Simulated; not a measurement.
Records of electronic-structure calculations.

```
The stack of 1T-PtSe2 under 1T-ZrS2, shifted by a third of the diagonal between 
1.0
     3.67776    0.00000    0.00000
    -1.83888    3.18504    0.00000
     0.00000    0.00000   46.98703
Se Pt S Zr
2 1 2 1
Direct
  0.66667 0.33333 0.40969
  0.33333 0.66667 0.46665
  0.00000 0.00000 0.43824
  0.00000 0.00000 0.52889
  0.66667 0.33333 0.59031
  0.33333 0.66667 0.55958
# method: plane-wave DFT, PBE-D3(BJ), built-in PAW (and 2 further levels or steps)
# program: unnamed code
# settings of one run: cutoff 420 eV, 24×24×1 k-mesh, Fermi-Dirac occupations, smearing width 0.02585 eV, 2 layers, stack of 1T-PtSe2 under 1T-ZrS2, shifted by a third of the diagonal, gates two, opposite, displacement field 0, distance from the layer to a gate 4.5 Å
# cost: 7 runs, 26 min in all on 4 threads of Arm Neoverse V2, shared host (the runs of this entry)
# notes: The program’s warnings: xc potential rough in thin density.
# gap with uncharged gates: 0.441 eV
# electrostatic distance between the gates: 7.76 Å
# geometric distance between the gates: 17.5 Å
# gap at 4.34 V/nm: 0.691 eV
```

[Logs are printed without paths, hosts, clocks, repeated set-up lines and the standing remarks that a program may print on its own settings, such as how far it seeks lower states.]

[Hosts, paths, dates, database ids (printed as entryN), source tags and the programs' standing remarks are cut or masked in the printed files.]

[Maps of the electrostatic potential energy from the program leave out the sawtooth potential of an applied field or a dipole correction, so their vacuum need not be flat; planar profiles and work functions include it.]
